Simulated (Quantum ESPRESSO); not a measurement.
# 2H-WTe2, 1 layer, stepped through biaxial strain, part 2 of 6

Aim: how the results for 2H-WTe2, 1 layer change with biaxial strain.

Quantum ESPRESSO 7.5; plane-wave DFT, PBE, GBRV ultrasoft pseudopotentials.

So far. Step 2 (Variable-cell relaxation of the reference):  The last row is no step: it is a fresh SCF in the final cell with a new plane-wave basis, -1 meV from the row before.

## (3) Relaxing the ions, -4 %

Contents of m0.relax.in:

```
&control
  prefix = 'm0.relax'
  outdir = './out'
  pseudo_dir = './pseudo'
  nstep = 40
  forc_conv_thr = 0.0003
  calculation = 'relax'
  tstress = .true.
/
&system
  ibrav = 0
  nat = 3
  ntyp = 2
  ecutwfc = 50
  ecutrho = 250
  occupations = 'smearing'
  smearing = 'fd'
  degauss = 0.002
/
&electrons
  conv_thr = 1e-09
  mixing_beta = 0.4
  electron_maxstep = 120
  mixing_mode = 'plain'
/
&ions
/
ATOMIC_SPECIES
  Te  127.6000  te_pbe_v1.uspp.F.UPF
  W   183.8400  w_pbe_v1.2.uspp.F.UPF
CELL_PARAMETERS angstrom
  3.42456672000000 0.00000000000000 0.00000000000000
  -1.71228336000000 2.96576177664000 0.00000000000000
  0.00000000000000 0.00000000000000 18.98363184400000
ATOMIC_POSITIONS crystal
  Te  0.333333333300 0.666666666700 0.404200749900
  W   0.000000000000 0.000000000000 0.500000000000
  Te  0.333333333300 0.666666666700 0.595799250100
K_POINTS automatic
  12 12 1 0 0 0
```

Run with:

```console
$ OMP_NUM_THREADS=1 mpirun -n 4 pw.x -nk 4 -in m0.relax.in > m0.relax.out
```

Log:

```text
[banner, memory and clock lines left out]
Program PWSCF v.7.5 starts
[citation notice left out]

[...]
Message from routine setup:
[...]
bravais-lattice index     =            0
     lattice parameter (alat)  =       6.4715  a.u.
     unit-cell volume          =    1301.1213 (a.u.)^3
     number of atoms/cell      =            3
     number of atomic types    =            2
     number of electrons       =        26.00
     number of Kohn-Sham states=           17
     kinetic-energy cutoff     =      50.0000  Ry
     charge density cutoff     =     250.0000  Ry
     scf convergence threshold =      1.0E-09
     mixing beta               =       0.4000
     number of iterations used =            8  plain     mixing
     energy convergence thresh.=      1.0E-04
     force convergence thresh. =      3.0E-04
     Exchange-correlation= SLA  PW   PBE  PBE
                           (   1   4   3   4   0   0   0)
     nstep                     =           40

[...]
PseudoPot. # 1 for Te read from file:
     ./pseudo/te_pbe_v1.uspp.F.UPF
     Pseudo is Ultrasoft + core correction, Zval =  6.0
     Generated by new atomic code, or converted to UPF format
     Using radial grid of  891 points,  5 beta functions with:
                l(1) =   0
                l(2) =   0
                l(3) =   1
                l(4) =   1
                l(5) =   2
     Q(r) pseudized with  6 coefficients,  rinner =    1.800   1.800   1.800
                                                       1.800   1.800

     PseudoPot. # 2 for W  read from file:
     ./pseudo/w_pbe_v1.2.uspp.F.UPF
     Pseudo is Ultrasoft + core correction, Zval = 14.0
     Generated by new atomic code, or converted to UPF format
     Using radial grid of  923 points,  8 beta functions with:
                l(1) =   0
                l(2) =   0
                l(3) =   0
                l(4) =   1
                l(5) =   1
                l(6) =   2
                l(7) =   2
                l(8) =   3
     Q(r) pseudized with  6 coefficients,  rinner =    1.350   1.350   1.350
                                                       1.350   1.350   1.350
                                                       1.350

     atomic species   valence    mass     pseudopotential
     Te                6.00   127.60000     Te( 1.00)
     W                14.00   183.84000     W ( 1.00)

     12 Sym. Ops. (no inversion) found

[...]
number of k points=    19  Fermi-Dirac smearing, width (Ry)=  0.0020
[...]
Dense  grid:    86785 G-vectors     FFT dimensions: (  36,  36, 192)

     Smooth grid:    62303 G-vectors     FFT dimensions: (  30,  30, 162)

     Initial potential from superposition of free atoms

     starting charge      25.8992, renormalised to      26.0000

     negative rho (up, down):  6.278E-02 0.000E+00
     Starting wfcs are   21 randomized atomic wfcs

     per-process dynamical memory:    73.4 Mb

     Self-consistent Calculation

     iteration #  1     ecut=    50.00 Ry     beta= 0.40
     Davidson diagonalization with overlap
     ethr =  1.00E-02,  avg # of iterations =  2.1

     Threshold (ethr) on eigenvalues was too large:
     Diagonalizing with lowered threshold

     Davidson diagonalization with overlap
     ethr =  7.78E-04,  avg # of iterations =  1.1

     negative rho (up, down):  6.497E-02 0.000E+00

     total energy              =    -212.05551055 Ry
     estimated scf accuracy    <       0.21498728 Ry

     iteration #  2     ecut=    50.00 Ry     beta= 0.40
[...]
negative rho (up, down):  6.508E-02 0.000E+00

[...]
total energy              =    -212.06863349 Ry
     estimated scf accuracy    <       0.53724663 Ry

     iteration #  3     ecut=    50.00 Ry     beta= 0.40
[...]
negative rho (up, down):  6.718E-02 0.000E+00

[...]
total energy              =    -212.13156024 Ry
     estimated scf accuracy    <       0.00778394 Ry

     iteration #  4     ecut=    50.00 Ry     beta= 0.40
[...]
negative rho (up, down):  6.744E-02 0.000E+00

[...]
total energy              =    -212.13254478 Ry
     estimated scf accuracy    <       0.00289980 Ry

     iteration #  5     ecut=    50.00 Ry     beta= 0.40
[...]
negative rho (up, down):  6.788E-02 0.000E+00

[...]
total energy              =    -212.13314405 Ry
     estimated scf accuracy    <       0.00182814 Ry

     iteration #  6     ecut=    50.00 Ry     beta= 0.40
[...]
negative rho (up, down):  6.782E-02 0.000E+00

[...]
total energy              =    -212.13343014 Ry
     estimated scf accuracy    <       0.00003977 Ry

[...]
iteration #  9     ecut=    50.00 Ry     beta= 0.40
[...]
negative rho (up, down):  6.765E-02 0.000E+00

[...]
total energy              =    -212.13344207 Ry
     estimated scf accuracy    <       0.00000018 Ry

     iteration # 10     ecut=    50.00 Ry     beta= 0.40
[...]
negative rho (up, down):  6.765E-02 0.000E+00

[...]
total energy              =    -212.13344207 Ry
     estimated scf accuracy    <       0.00000003 Ry

     iteration # 11     ecut=    50.00 Ry     beta= 0.40
[...]
negative rho (up, down):  6.765E-02 0.000E+00

[...]
total energy              =    -212.13344208 Ry
     estimated scf accuracy    <       0.00000001 Ry

     iteration # 12     ecut=    50.00 Ry     beta= 0.40
[...]
negative rho (up, down):  6.765E-02 0.000E+00

[...]
End of self-consistent calculation

          k = 0.0000 0.0000 0.0000 (  7791 PWs)   bands (ev):

   -72.6000 -36.8993 -36.7605 -36.7605 -12.3032 -11.0910  -4.7943  -1.1218
    -0.5062  -0.5062   0.4388   0.4922   0.4922   4.7393   4.7393   5.0194
     5.0194

          k = 0.0000 0.0962 0.0000 (  7785 PWs)   bands (ev):

   -72.5996 -36.8973 -36.7707 -36.7630 -12.1881 -11.0142  -4.6633  -1.2352
    -0.7974  -0.4083   0.3252   0.4371   0.4525   4.2944   4.3269   4.7781
     4.8647

[...]
the Fermi energy is     1.8363 ev

!    total energy              =    -212.13344209 Ry
     estimated scf accuracy    <          4.9E-10 Ry
     smearing contrib. (-TS)   =      -0.00000000 Ry
     internal energy E=F+TS    =    -212.13344209 Ry

     The total energy is F=E-TS. E is the sum of the following terms:
     one-electron contribution =    -830.85717930 Ry
     hartree contribution      =     416.63614324 Ry
     xc contribution           =     -70.34181594 Ry
     ewald contribution        =     272.42940991 Ry

     convergence has been achieved in  12 iterations

     negative rho (up, down):  6.765E-02 0.000E+00

     Forces acting on atoms (cartesian axes, Ry/au):

     atom    1 type  1   force =     0.00000000    0.00000000   -0.03696543
     atom    2 type  2   force =     0.00000000    0.00000000    0.00000000
     atom    3 type  1   force =    -0.00000000   -0.00000000    0.03696543

     Total force =     0.052277     Total SCF correction =     0.000053

     Computing stress (Cartesian axis) and pressure

     negative rho (up, down):  6.765E-02 0.000E+00
          total   stress  (Ry/bohr**3)                   (kbar)     P=       34.73
   0.00025832  -0.00000000   0.00000000           38.00       -0.00        0.00
   0.00000000   0.00025832   0.00000000            0.00       38.00        0.00
   0.00000000   0.00000000   0.00019159            0.00        0.00       28.18

     BFGS Geometry Optimization
     Energy error            =      2.7E-03 Ry
     Gradient error          =      3.7E-02 Ry/Bohr

     number of scf cycles    =   1
     number of bfgs steps    =   0

     energy             new  =    -212.1334420882 Ry

     new trust radius        =       0.0369654316 bohr
     new conv_thr            =       0.0000000010 Ry

ATOMIC_POSITIONS (crystal)
Te               0.3333333333        0.6666666667        0.4031703220
W                0.0000000000        0.0000000000        0.5000000000
Te               0.3333333333        0.6666666667        0.5968296780

[...]
NEW-OLD atomic charge density approx. for the potential

     negative rho (up, down):  6.769E-02 0.000E+00

     per-process dynamical memory:   117.9 Mb

[...]
!    total energy              =    -212.13570889 Ry
[...]
Total force =     0.034601     Total SCF correction =     0.000015
[...]
number of bfgs steps    =   1
[...]
energy             new  =    -212.1357088896 Ry
[...]
new trust radius        =       0.0406619747 bohr
[...]
!    total energy              =    -212.13716388 Ry
[...]
Total force =     0.016179     Total SCF correction =     0.000012
[...]
number of bfgs steps    =   2
[...]
energy             new  =    -212.1371638768 Ry
[...]
new trust radius        =       0.0357138120 bohr
[...]
!    total energy              =    -212.13759114 Ry
[...]
Total force =     0.000867     Total SCF correction =     0.000001
[...]
number of bfgs steps    =   3
[...]
energy             new  =    -212.1375911407 Ry
[...]
new trust radius        =       0.0020230959 bohr
[...]
Self-consistent Calculation

     iteration #  1     ecut=    50.00 Ry     beta= 0.40
     Davidson diagonalization with overlap
     ethr =  1.00E-06,  avg # of iterations =  2.0

     Threshold (ethr) on eigenvalues was too large:
     Diagonalizing with lowered threshold

     Davidson diagonalization with overlap
     ethr =  2.18E-09,  avg # of iterations =  4.2

     negative rho (up, down):  6.769E-02 0.000E+00

     total energy              =    -212.13759217 Ry
     estimated scf accuracy    <       0.00000072 Ry

[...]
iteration #  7     ecut=    50.00 Ry     beta= 0.40
[...]
negative rho (up, down):  6.769E-02 0.000E+00

[...]
End of self-consistent calculation

          k = 0.0000 0.0000 0.0000 (  7791 PWs)   bands (ev):

   -72.6092 -36.8883 -36.7315 -36.7315 -12.0886 -11.0487  -4.6724  -1.2282
    -0.2024  -0.2024   0.3752   0.7319   0.7319   4.7523   4.7523   4.9472
     4.9472

          k = 0.0000 0.0962 0.0000 (  7785 PWs)   bands (ev):

   -72.6088 -36.8864 -36.7413 -36.7339 -11.9752 -10.9687  -4.5399  -1.3001
    -0.4953  -0.1062   0.4025   0.5676   0.6286   4.2146   4.3215   4.7155
     4.8569

[...]
the Fermi energy is     1.8678 ev

!    total energy              =    -212.13759241 Ry
     estimated scf accuracy    <          2.0E-12 Ry
     smearing contrib. (-TS)   =      -0.00000000 Ry
     internal energy E=F+TS    =    -212.13759241 Ry

     The total energy is F=E-TS. E is the sum of the following terms:
     one-electron contribution =    -817.51374355 Ry
     hartree contribution      =     410.00069188 Ry
     xc contribution           =     -70.24787585 Ry
     ewald contribution        =     265.62333511 Ry

     convergence has been achieved in   7 iterations

     negative rho (up, down):  6.769E-02 0.000E+00

     Forces acting on atoms (cartesian axes, Ry/au):

     atom    1 type  1   force =     0.00000000   -0.00000000   -0.00001698
     atom    2 type  2   force =     0.00000000    0.00000000    0.00000000
     atom    3 type  1   force =     0.00000000    0.00000000    0.00001698

     Total force =     0.000024     Total SCF correction =     0.000003
     SCF correction compared to forces is large: reduce conv_thr to get better values

     Computing stress (Cartesian axis) and pressure

     negative rho (up, down):  6.769E-02 0.000E+00
          total   stress  (Ry/bohr**3)                   (kbar)     P=       17.12
   0.00017634  -0.00000000  -0.00000000           25.94       -0.00       -0.00
  -0.00000000   0.00017634   0.00000000           -0.00       25.94        0.00
   0.00000000  -0.00000000  -0.00000356            0.00       -0.00       -0.52

     Energy error            =      1.3E-06 Ry
     Gradient error          =      1.7E-05 Ry/Bohr

     bfgs converged in   5 scf cycles and   4 bfgs steps
     (criteria: energy <  1.0E-04 Ry, force <  3.0E-04 Ry/Bohr)

     End of BFGS Geometry Optimization

     Final energy             =    -212.1375924141 Ry

     File ./out/m0.relax.bfgs deleted, as requested
Begin final coordinates

ATOMIC_POSITIONS (crystal)
Te               0.3333333333        0.6666666667        0.4009849181
W               -0.0000000000       -0.0000000000        0.5000000000
Te               0.3333333333        0.6666666667        0.5990150819
End final coordinates

[...]
```

Wall time 73 s (4 MPI ranks of Arm Neoverse V2, shared host); peak memory 1 GiB.

Step by step:

| step | energy less that of the first step (eV) | largest force (eV/Å) |
| --- | --- | --- |
| 1 | 0.0000 | 0.9504 |
| 2 | -0.0308 | 0.6291 |
| 3 | -0.0506 | 0.2942 |
| 4 | -0.0565 | 0.0158 |
| 5 | -0.0565 | 0.0004 |

The atoms that moved most (Å):

| atom | dx | dy | dz | length |
| --- | --- | --- | --- | --- |
| Te3 | 0.000 | 0.000 | 0.061 | 0.061 |
| Te1 | 0.000 | 0.000 | -0.061 | 0.061 |

Final coordinates:

```xyz
3
Lattice="3.4246 0.0000 0.0000 -1.7123 2.9658 0.0000 0.0000 0.0000 18.9836" Properties=species:S:1:pos:R:3
Te    0.0000    1.9772    7.6122
W     0.0000    0.0000    9.4918
Te    0.0000    1.9772   11.3715
```

The relaxation lowers the energy by 19 meV an atom.

This step gave:

```
free energy  : -2886.2790 eV
Fermi energy : 1.868 eV
```

## (4) Ground state, -4 %

The self-consistent run of this member.

Contents of m0.scf.in:

```
&control
  prefix = 'm0.scf'
  outdir = './out'
  pseudo_dir = './pseudo'
  calculation = 'scf'
  tprnfor = .true.
/
&system
  ibrav = 0
  nat = 3
  ntyp = 2
  ecutwfc = 40
  ecutrho = 200
  occupations = 'smearing'
  smearing = 'fd'
  degauss = 0.002
  nbnd = 17
/
&electrons
  conv_thr = 1e-09
  mixing_beta = 0.4
  electron_maxstep = 120
  mixing_mode = 'plain'
/
ATOMIC_SPECIES
  Te  127.6000  te_pbe_v1.uspp.F.UPF
  W   183.8400  w_pbe_v1.2.uspp.F.UPF
CELL_PARAMETERS angstrom
  3.42456672000000 0.00000000000000 0.00000000000000
  -1.71228336000000 2.96576177664000 0.00000000000000
  0.00000000000000 0.00000000000000 18.98363184400000
ATOMIC_POSITIONS crystal
  Te  0.333333333300 0.666666666700 0.400984918100
  W   0.000000000000 0.000000000000 0.500000000000
  Te  0.333333333300 0.666666666700 0.599015081900
K_POINTS automatic
  12 12 1 0 0 0
```

Run with:

```console
$ OMP_NUM_THREADS=1 mpirun -n 4 pw.x -nk 4 -in m0.scf.in > m0.scf.out
```

Log:

```text
[banner, memory and clock lines left out]
Program PWSCF v.7.5 starts
[citation notice left out]

[...]
Message from routine setup:
[...]
bravais-lattice index     =            0
     lattice parameter (alat)  =       6.4715  a.u.
     unit-cell volume          =    1301.1213 (a.u.)^3
     number of atoms/cell      =            3
     number of atomic types    =            2
     number of electrons       =        26.00
     number of Kohn-Sham states=           17
     kinetic-energy cutoff     =      40.0000  Ry
     charge density cutoff     =     200.0000  Ry
     scf convergence threshold =      1.0E-09
     mixing beta               =       0.4000
     number of iterations used =            8  plain     mixing
     Exchange-correlation= SLA  PW   PBE  PBE
                           (   1   4   3   4   0   0   0)

[...]
PseudoPot. # 1 for Te read from file:
     ./pseudo/te_pbe_v1.uspp.F.UPF
     Pseudo is Ultrasoft + core correction, Zval =  6.0
     Generated by new atomic code, or converted to UPF format
     Using radial grid of  891 points,  5 beta functions with:
                l(1) =   0
                l(2) =   0
                l(3) =   1
                l(4) =   1
                l(5) =   2
     Q(r) pseudized with  6 coefficients,  rinner =    1.800   1.800   1.800
                                                       1.800   1.800

     PseudoPot. # 2 for W  read from file:
     ./pseudo/w_pbe_v1.2.uspp.F.UPF
     Pseudo is Ultrasoft + core correction, Zval = 14.0
     Generated by new atomic code, or converted to UPF format
     Using radial grid of  923 points,  8 beta functions with:
                l(1) =   0
                l(2) =   0
                l(3) =   0
                l(4) =   1
                l(5) =   1
                l(6) =   2
                l(7) =   2
                l(8) =   3
     Q(r) pseudized with  6 coefficients,  rinner =    1.350   1.350   1.350
                                                       1.350   1.350   1.350
                                                       1.350

     atomic species   valence    mass     pseudopotential
     Te                6.00   127.60000     Te( 1.00)
     W                14.00   183.84000     W ( 1.00)

     12 Sym. Ops. (no inversion) found

[...]
number of k points=    19  Fermi-Dirac smearing, width (Ry)=  0.0020
[...]
Dense  grid:    62303 G-vectors     FFT dimensions: (  30,  30, 162)

     Smooth grid:    44371 G-vectors     FFT dimensions: (  27,  27, 150)

     Initial potential from superposition of free atoms

     starting charge      25.8992, renormalised to      26.0000

     negative rho (up, down):  6.602E-02 0.000E+00
     Starting wfcs are   21 randomized atomic wfcs

     per-process dynamical memory:    54.1 Mb

     Self-consistent Calculation

     iteration #  1     ecut=    40.00 Ry     beta= 0.40
     Davidson diagonalization with overlap
     ethr =  1.00E-02,  avg # of iterations =  2.1

     Threshold (ethr) on eigenvalues was too large:
     Diagonalizing with lowered threshold

     Davidson diagonalization with overlap
     ethr =  8.04E-04,  avg # of iterations =  1.0

     negative rho (up, down):  6.748E-02 0.000E+00

     total energy              =    -212.05053457 Ry
     estimated scf accuracy    <       0.22230846 Ry

     iteration #  2     ecut=    40.00 Ry     beta= 0.40
[...]
negative rho (up, down):  6.742E-02 0.000E+00

[...]
total energy              =    -212.05477498 Ry
     estimated scf accuracy    <       0.66924300 Ry

     iteration #  3     ecut=    40.00 Ry     beta= 0.40
[...]
negative rho (up, down):  6.877E-02 0.000E+00

[...]
total energy              =    -212.13045037 Ry
     estimated scf accuracy    <       0.00797828 Ry

     iteration #  4     ecut=    40.00 Ry     beta= 0.40
[...]
negative rho (up, down):  6.914E-02 0.000E+00

[...]
total energy              =    -212.13159340 Ry
     estimated scf accuracy    <       0.00279282 Ry

     iteration #  5     ecut=    40.00 Ry     beta= 0.40
[...]
negative rho (up, down):  6.942E-02 0.000E+00

[...]
total energy              =    -212.13210096 Ry
     estimated scf accuracy    <       0.00177965 Ry

     iteration #  6     ecut=    40.00 Ry     beta= 0.40
[...]
negative rho (up, down):  6.937E-02 0.000E+00

[...]
total energy              =    -212.13238995 Ry
     estimated scf accuracy    <       0.00008541 Ry

[...]
iteration #  9     ecut=    40.00 Ry     beta= 0.40
[...]
negative rho (up, down):  6.923E-02 0.000E+00

[...]
total energy              =    -212.13240752 Ry
     estimated scf accuracy    <       0.00000090 Ry

     iteration # 10     ecut=    40.00 Ry     beta= 0.40
[...]
negative rho (up, down):  6.923E-02 0.000E+00

[...]
total energy              =    -212.13240766 Ry
     estimated scf accuracy    <          6.2E-09 Ry

     iteration # 11     ecut=    40.00 Ry     beta= 0.40
[...]
negative rho (up, down):  6.923E-02 0.000E+00

[...]
total energy              =    -212.13240767 Ry
     estimated scf accuracy    <       0.00000002 Ry

     iteration # 12     ecut=    40.00 Ry     beta= 0.40
[...]
negative rho (up, down):  6.923E-02 0.000E+00

[...]
End of self-consistent calculation

          k = 0.0000 0.0000 0.0000 (  5605 PWs)   bands (ev):

   -72.6172 -36.8928 -36.7368 -36.7368 -12.0890 -11.0490  -4.6726  -1.2283
    -0.2035  -0.2035   0.3743   0.7315   0.7315   4.7520   4.7520   4.9467
     4.9467

          k = 0.0000 0.0962 0.0000 (  5605 PWs)   bands (ev):

   -72.6169 -36.8912 -36.7464 -36.7392 -11.9756 -10.9690  -4.5402  -1.3004
    -0.4962  -0.1073   0.4016   0.5671   0.6281   4.2126   4.3209   4.7150
     4.8566

[...]
the Fermi energy is     1.8671 ev

!    total energy              =    -212.13240768 Ry
     estimated scf accuracy    <          5.7E-11 Ry
     smearing contrib. (-TS)   =      -0.00000000 Ry
     internal energy E=F+TS    =    -212.13240768 Ry

     The total energy is F=E-TS. E is the sum of the following terms:
     one-electron contribution =    -817.49693312 Ry
     hartree contribution      =     409.98982062 Ry
     xc contribution           =     -70.24863018 Ry
     ewald contribution        =     265.62333500 Ry

     convergence has been achieved in  12 iterations

     negative rho (up, down):  6.923E-02 0.000E+00

     Forces acting on atoms (cartesian axes, Ry/au):

     atom    1 type  1   force =    -0.00000000   -0.00000000   -0.00015792
     atom    2 type  2   force =     0.00000000    0.00000000    0.00000000
     atom    3 type  1   force =    -0.00000000   -0.00000000    0.00015792

     Total force =     0.000223     Total SCF correction =     0.000003

[...]
```

Wall time 15 s (4 MPI ranks); peak memory 0.68 GiB.

Read from the output:

```
free energy                          : -2886.2084 eV
Fermi energy                         : 1.867 eV
valence top, on the run's zero       : 1.321 eV
conduction bottom, on the run's zero : 2.467 eV
gap by band count                    : 1.146 eV
```

(Part 2 of 6 ends here.)

[Logs are printed without paths, hosts, clocks, repeated set-up lines and the standing remarks that a program may print on its own settings, such as how far it seeks lower states.]

[Hosts, paths, dates, database ids (printed as entryN), source tags and the programs' standing remarks are cut or masked in the printed files.]

[Maps of the electrostatic potential energy from the unnamed code leave out the sawtooth potential of an applied field or a dipole correction, so their vacuum need not be flat; planar profiles and work functions include it.]
